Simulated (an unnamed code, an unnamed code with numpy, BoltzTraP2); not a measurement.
# Band extrema and thermoelectric coefficients of K3SeI (invented, antiperovskite type), part 3 of 3

Aim: where do the bands of K3SeI (invented, antiperovskite type) have their extrema, how heavy are electrons and holes, and what Seebeck coefficient follows?

unnamed code; DFT PBE, scalar-relativistic, plane waves, PAW.

So far, gap on the ground-state mesh (eV): step 2 (a first look on a coarse mesh) 1.58; step 3 (relaxing cell and atoms, smearing width 0.02 eV) 1.70; step 7 (k-mesh 6×6×6, smearing width 0.01 eV, other band count) 1.70.

**8. Boltzmann transport at constant relaxation time**

Boltzmann transport with one relaxation time: doping only moves the chemical potential, and τ drops out of the Seebeck and Hall coefficients.

This step: DFT PBE, scalar-relativistic, plane waves, PAW (unnamed code with numpy post-processing).

This step gave:

```yaml
hole_density_of_states_mass_at_300_k: 5.09 m_e, all valleys
electron_density_of_states_mass_at_300_k: 0.374 m_e, all valleys; rough where light
gap_used: 1.704 eV
```

Rigid bands, constant relaxation time; rows that the mesh does not resolve are left out; x, y and z agree. Transport, by row, the first 40 of 48 rows:

```csv
T (K),"doping (cm^-3, + holes)",mu - E_VBM (eV),S x (uV/K),sigma/tau x (1/(Ω m s)),kappa_e/tau x (W/(m K s)),S² sigma/tau x (W/(m K² s)),"R_H, B along z (cm³/C)",Lorenz number (1e-8 V²/K²),conductivity mass (m_e),minority/majority carriers,mean S with tau ~ 1/DOS (uV/K)
300,-1.00e21,2.464,-14.3,4.49e19,3.29e14,9.14e9,-0.00624,2.44,0.627,1.20e-42,-3
300,-3.00e20,2.097,-26.1,1.78e19,1.28e14,1.21e10,-0.0208,2.4,0.476,5.70e-36,-9.6
300,-1.00e20,1.903,-51.9,6.78e18,4.71e13,1.82e10,-0.0625,2.31,0.416,3.00e-32,-27.3
300,-3.00e19,1.791,-106.3,2.16e18,1.38e13,2.45e10,-0.208,2.12,0.391,7.90e-30,-69.4
300,-1.00e19,1.734,-179.4,7.34e17,4.33e12,2.36e10,-0.626,1.97,0.384,2.10e-28,-136.3
300,-3.00e18,1.692,-274.2,2.21e17,1.26e12,1.66e10,-2.09,1.89,0.382,3.60e-27,-227.6
300,-1.00e18,1.661,-366.1,7.39e16,4.14e11,9.91e9,-6.27,1.87,0.381,3.60e-26,-318.2
300,-1.00e17,1.6,-563.2,7.40e15,4.11e10,2.35e9,-62.7,1.85,0.381,3.80e-24,-514.6
300,1.00e17,0.206,915.8,1.54e15,9.22e9,1.29e9,33.6,2,1.84,3.90e-24,838.7
300,1.00e18,0.1464,717.4,1.54e16,9.22e10,7.90e9,3.36,2,1.84,3.90e-26,640.3
300,3.00e18,0.118,622.8,4.60e16,2.76e11,1.79e10,1.12,2,1.84,4.30e-27,545.7
300,1.00e19,0.0866,519.3,1.54e17,9.22e11,4.14e10,0.333,2,1.84,3.80e-28,442.2
300,3.00e19,0.0577,425.4,4.60e17,2.77e12,8.33e10,0.109,2,1.84,4.20e-29,348.2
300,1.00e20,0.0246,324.5,1.53e18,9.22e12,1.61e11,0.031,2.01,1.84,3.50e-30,247.2
300,3.00e20,-0.0089,237.5,4.54e18,2.73e13,2.56e11,0.00884,2.01,1.86,3.20e-31,161.1
300,1.00e21,-0.0543,155.3,1.44e19,8.41e13,3.47e11,0.00164,1.95,1.96,1.60e-32,93.5
600,-1.00e21,2.459,-28.4,4.48e19,6.50e14,3.61e10,-0.00626,2.42,0.629,2.20e-21,-6.4
600,-3.00e20,2.089,-52.2,1.75e19,2.42e14,4.76e10,-0.0209,2.3,0.484,9.40e-18,-21.5
600,-1.00e20,1.891,-98.5,6.62e18,8.41e13,6.42e10,-0.0627,2.12,0.426,1.30e-15,-58.3
600,-3.00e19,1.766,-176.4,2.09e18,2.44e13,6.51e10,-0.209,1.94,0.404,4.90e-14,-127.8
600,-1.00e19,1.689,-262,7.09e17,7.92e12,4.87e10,-0.626,1.86,0.398,6.50e-13,-210.3
600,-3.00e18,1.619,-362.4,2.14e17,2.35e12,2.81e10,-2.09,1.83,0.396,8.40e-12,-309.4
600,-1.00e18,1.56,-456.1,7.13e16,7.80e11,1.48e10,-6.26,1.82,0.395,7.80e-11,-402.6
600,-1.00e17,1.44,-654.1,7.14e15,7.79e10,3.05e9,-62.6,1.82,0.395,8.00e-9,-600.4
600,1.00e17,0.476,1004,1.34e15,1.08e10,1.35e9,17.3,1.35,2.11,8.00e-9,964.2
600,1.00e18,0.357,805.5,1.34e16,1.08e11,8.68e9,1.73,1.35,2.11,8.00e-11,765.8
600,3.00e18,0.3001,710.8,4.01e16,3.25e11,2.03e10,0.575,1.35,2.11,8.90e-12,671.2
600,1.00e19,0.2378,607.1,1.34e17,1.08e12,4.93e10,0.172,1.35,2.11,8.00e-13,567.7
600,3.00e19,0.1807,512.6,4.01e17,3.25e12,1.05e11,0.0569,1.35,2.11,8.80e-14,473.5
600,1.00e20,0.1174,409.3,1.33e18,1.08e13,2.23e11,0.0166,1.35,2.11,7.80e-15,371.7
600,3.00e20,0.0577,315.9,3.96e18,3.20e13,3.95e11,0.00517,1.34,2.13,8.20e-16,282.5
600,1.00e21,-0.0145,215.4,1.28e19,1.03e14,5.96e11,0.00125,1.34,2.19,6.10e-17,196.1
900,-1.00e21,2.45,-42.3,4.44e19,9.47e14,7.97e10,-0.00628,2.37,0.634,3.60e-14,-10.1
900,-3.00e20,2.077,-77.5,1.71e19,3.39e14,1.03e11,-0.021,2.2,0.495,1.50e-11,-35.4
900,-1.00e20,1.87,-136.9,6.39e18,1.15e14,1.20e11,-0.063,2,0.441,6.30e-10,-87.8
900,-3.00e19,1.725,-224.3,2.01e18,3.38e13,1.01e11,-0.21,1.87,0.421,1.40e-8,-170.1
900,-1.00e19,1.624,-313.8,6.79e17,1.11e13,6.68e10,-0.629,1.82,0.415,1.50e-7,-257.7
900,-3.00e18,1.524,-415.6,2.05e17,3.33e12,3.54e10,-2.1,1.81,0.413,1.80e-6,-358.9
900,-1.00e18,1.438,-509.7,6.83e16,1.11e12,1.77e10,-6.29,1.8,0.412,1.70e-5,-452.8
900,-1.00e17,1.258,-707.1,6.85e15,1.20e11,3.42e9,-62.7,1.95,0.412,0.0017,-650.7
```

Mean of the diagonal. The Seebeck coefficient by p-type doping:

```csv
p-type doping (cm^-3),300 K (μV/K),600 K (μV/K),900 K (μV/K)
1.0e17,916,1004,1011
1.0e18,717,806,834
3.0e18,623,711,740
1.0e19,519,607,636
3.0e19,425,513,542
1.0e20,324,409,438
3.0e20,238,316,343
1.0e21,155,215,239
```

The density of states has structure finer than the step of the table below, so its rows give means over 0.1 eV, whole bins alone (the curve runs from -1.5 to 3.2 eV). Peaks (eV: height): -0.60: 15.2, -0.12: 14.8.

Density of states against energy, zero at the valence-band maximum; means over each step:

```csv
energy (eV),density of states (states/eV/cell)
-0.9,0
-0.8,0.134
-0.7,4.32
-0.6,13.3
-0.5,8.11
-0.4,7.05
-0.3,6.57
-0.2,8.66
-0.1,10.6
0.0,1.24
0.1,0
0.2,0
0.3,0
0.4,0
0.5,0
0.6,0
0.7,0
0.8,0
0.9,0
1.0,0
1.1,0
1.2,0
1.3,0
1.4,0
1.5,0
1.6,0
1.7,0.0254
1.8,0.119
1.9,0.188
2.0,0.249
2.1,0.318
2.2,0.398
2.3,0.473
2.4,0.560
2.5,0.654
2.6,0.764
2.7,0.852
2.8,0.963
2.9,1.10
3.0,1.27
3.1,1.61
```

Settings: bands on 8×8×8 points, 274 star functions (5 a point), sums on 55×55×55; no shift of the gap.

The thermal density-of-states mass of electrons, 0.37 mₑ, agrees with 0.35 mₑ from the curvature and the valley count.

**9. BoltzTraP2**

BoltzTraP2 reads the same dense bands, as an independent check.

This step: DFT PBE, scalar-relativistic, plane waves, PAW; rigid bands, constant relaxation time (BoltzTraP2 26.3.1).

Launch:

```bash
> btp2 -vv -n 4 interpolate -m 5 -e -0.1 -E 0.1 boltztrap.boltztrap
> btp2 -vv -n 4 integrate interpolation.bt2 300:1000:300
```

Numbers of over 12 decimals in the logs are rounded to 6 here.

Output:

```text
[... loader messages cut ...]
INFO    │ successfully loaded a VASP calculation
INFO    │ Fermi energy: 0.109883
INFO    │ Number of independent second-order linear response tensors: 1
INFO    │ Nvalence (before BANDANA) = 60.0
INFO    │ BANDANA output
INFO    │ 24 0.011924 0.020761 True
INFO    │ 25 0.011924 0.021146 True
INFO    │ 26 0.016504 0.021146 True
INFO    │ 27 0.050562 0.078564 True
INFO    │ 28 0.050562 0.078564 True
INFO    │ 29 0.050562 0.078564 True
INFO    │ 30 0.141200 0.237160 True
INFO    │ 31 0.209858 0.238570 True
INFO    │ 32 0.209858 0.251414 True
INFO    │ Nvalence (after BANDANA chops off low and high lying bands) = 12.0
INFO    │ there are 35 irreducible k points in the input
INFO    │ 175 irreducible k points have been requested
INFO    │ 48 unique rotations
INFO    │ 8400 total k points in the sphere
INFO    │ 259 irreducible k points have been generated
INFO    │ the interpolation took 0.0111 s
INFO    │ about to save the results to <dir>
INFO    │ saving the results took 0.0151 s
INFO    │ successfully loaded a BT2 calculation
INFO    │ Fermi energy: 0.109883
INFO    │ sucessfully loaded interpolation.bt2
INFO    │ rebuilding the bands took 0.0797 s
INFO    │ computing the DOS took 0.064 s
INFO    │ smoothing the DOS took 0.000512 s
INFO    │ Temperatures: [300. 600. 900.]
INFO    │ Fermi level from DFT: 0.109883
INFO    │ Refined Fermi level: 0.110007
INFO    │ Intrinsic chemical potential for each T: [0.11000655 0.11000655 0.11000655]
INFO    │ Chemical potentials: [0.03829388 0.0387688  0.03924371 0.03971863 0.04019355 0.04066847
INFO    │  ...
INFO    │ computing the FD moments took 0.088 s
INFO    │ trace output file: interpolation.trace
INFO    │ conductivity/seebeck output file: interpolation.condtens
INFO    │ Hall coefficient output file: interpolation.halltens
INFO    │ JSON output file: interpolation.btj
```

Run time: 2.9 s. Hardware: 4 threads of Arm Neoverse V2, shared host; peak memory 0.82 GiB; 3.1 s of CPU time.

Resolved: 1.6 or more steps of the interpolation mesh to the thermal or Fermi wavevector, and some 400 points in the thermal shell; interpolated between the rows of .condtens and .halltens to the stated doping; x, y and z agree. Transport, by row:

```csv
T (K),"doping (cm^-3, + holes)",mu - E_VBM (eV),S x (uV/K),sigma/tau x (1/(Ω m s)),kappa_e/tau x (W/(m K s)),"R_H xyz, B along z (cm³/C)",resolved by the mesh
300,-1.00e21,2.463,-13.3,4.30e19,3.43e14,-0.00655,yes
300,-3.00e20,2.099,-30.5,1.83e19,1.21e14,-0.0201,no
300,-1.00e20,1.903,-51.6,6.56e18,4.84e13,-0.0648,no
300,-3.00e19,1.79,-102.3,2.16e18,1.40e13,-0.208,no
300,-1.00e19,1.734,-182.1,7.41e17,4.22e12,-0.619,no
300,-1.00e18,1.661,-365.4,7.51e16,4.25e11,-6.16,no
300,1.00e18,0.1472,712.5,1.55e16,9.55e10,3.42,yes
300,1.00e19,0.0874,514.6,1.55e17,9.57e11,0.339,yes
300,3.00e19,0.0584,421,4.64e17,2.87e12,0.111,yes
300,1.00e20,0.0253,320.8,1.54e18,9.52e12,0.0314,yes
300,3.00e20,-0.0084,235.5,4.54e18,2.79e13,0.00886,yes
300,1.00e21,-0.054,154.9,1.43e19,8.45e13,0.0016,yes
600,-1.00e21,2.459,-28.3,4.45e19,6.55e14,-0.0063,yes
600,-3.00e20,2.091,-54.4,1.75e19,2.42e14,-0.0208,yes
600,-1.00e20,1.891,-97.7,6.55e18,8.42e13,-0.0633,no
600,-3.00e19,1.765,-175,2.09e18,2.42e13,-0.209,no
600,-1.00e19,1.688,-260.9,7.10e17,7.84e12,-0.625,yes
600,-1.00e18,1.56,-455.1,7.16e16,7.73e11,-6.23,yes
600,1.00e18,0.3574,804.5,1.34e16,1.10e11,1.76,yes
600,1.00e19,0.2382,606.1,1.34e17,1.10e12,0.175,yes
600,3.00e19,0.1811,511.6,4.01e17,3.30e12,0.0579,yes
600,1.00e20,0.1178,408.4,1.33e18,1.09e13,0.0169,yes
600,3.00e20,0.058,315.2,3.97e18,3.24e13,0.00524,yes
600,1.00e21,-0.0143,215.1,1.28e19,1.04e14,0.00126,yes
900,-1.00e21,2.45,-42.3,4.44e19,9.51e14,-0.00629,yes
900,-3.00e20,2.078,-78.8,1.71e19,3.38e14,-0.021,yes
900,-1.00e20,1.87,-136.7,6.35e18,1.16e14,-0.0634,yes
900,-3.00e19,1.724,-223.4,2.00e18,3.40e13,-0.21,yes
900,-1.00e19,1.623,-312.7,6.78e17,1.12e13,-0.63,yes
900,-1.00e18,1.437,-508.7,6.82e16,1.11e12,-6.29,yes
900,1.00e18,0.5848,834,1.21e16,1.14e11,1.21,yes
900,1.00e19,0.4061,635.8,1.21e17,1.09e12,0.122,yes
900,3.00e19,0.3206,541.1,3.62e17,3.28e12,0.0403,yes
900,1.00e20,0.2263,437.4,1.20e18,1.09e13,0.0119,yes
900,3.00e20,0.1384,342.8,3.59e18,3.26e13,0.0038,yes
900,1.00e21,0.0355,238.8,1.17e19,1.07e14,9.90e-4,yes
```

Where its mesh resolves the carriers it lies within 5 µV/K of the own sums, in the mean over directions.

**10. Summary of results**

| Property | Result |
| --- | --- |
| gap | 1.704 eV, direct |
| valence-band maximum | Γ |
| conduction-band minimum | Γ |
| electron masses (mₑ) | 0.351, 0.351, 0.351 |
| hole masses along [100], from the top branch down (mₑ) | 3.93, 3.93, 0.43 |
| hole masses along [111], from the top branch down (mₑ) | 1.46, 1.46, 0.688 |
| Seebeck coefficient at 300 K, n-type 1e19 cm⁻³ (x, y, z) | -179, -179, -179 µV/K |
| Seebeck coefficient at 300 K, p-type 1e19 cm⁻³ (x, y, z) | 519, 519, 519 µV/K |

**Reading.** K3SeI (invented, antiperovskite type) has a direct gap of 1.70 eV at this level, from Γ to Γ, with conductivity masses of 0.35 mₑ (from the curvature) for electrons and 1.8 mₑ (thermal average) for holes. The conduction valley is nearly isotropic. The valence top is 3-fold degenerate, so holes have several branches whose masses depend on direction. Spin–orbit coupling, left out here, would split a branch off, which lowers the hole density of states and the p-type Seebeck coefficient. At 1e20 cm⁻³ and 300 K the power factor over τ is larger for holes, by a factor of 8.8; equal relaxation times are assumed, which favours heavy bands. BoltzTraP2 and the finer own interpolation differ by 1 µV/K in the median over 29 shared points, 5 at most. Between 1e17 and 1e18 cm⁻³ the Seebeck coefficient of holes falls by 198 µV/K, the (k/e) ln 10 = 198 µV/K a decade of a non-degenerate gas. Semilocal functionals usually give gaps that are too small, and light masses that are too light along with them. Spin–orbit coupling is left out, which can shift and split bands of the heavier elements. The structure was built on a prototype and is not known to exist; its stability against other structures was not tested. A zone-centre mode is imaginary: this structure is unstable and would distort.

[Launcher and loader lines and one remark on files are left out of these logs.]

[Logs are printed without paths, hosts, clocks, repeated set-up lines and the standing remarks that a program may print on its own settings, such as how far it seeks lower states.]

[Hosts, paths, dates, database ids (printed as entryN), source tags and the programs' standing remarks are cut or masked in the printed files.]
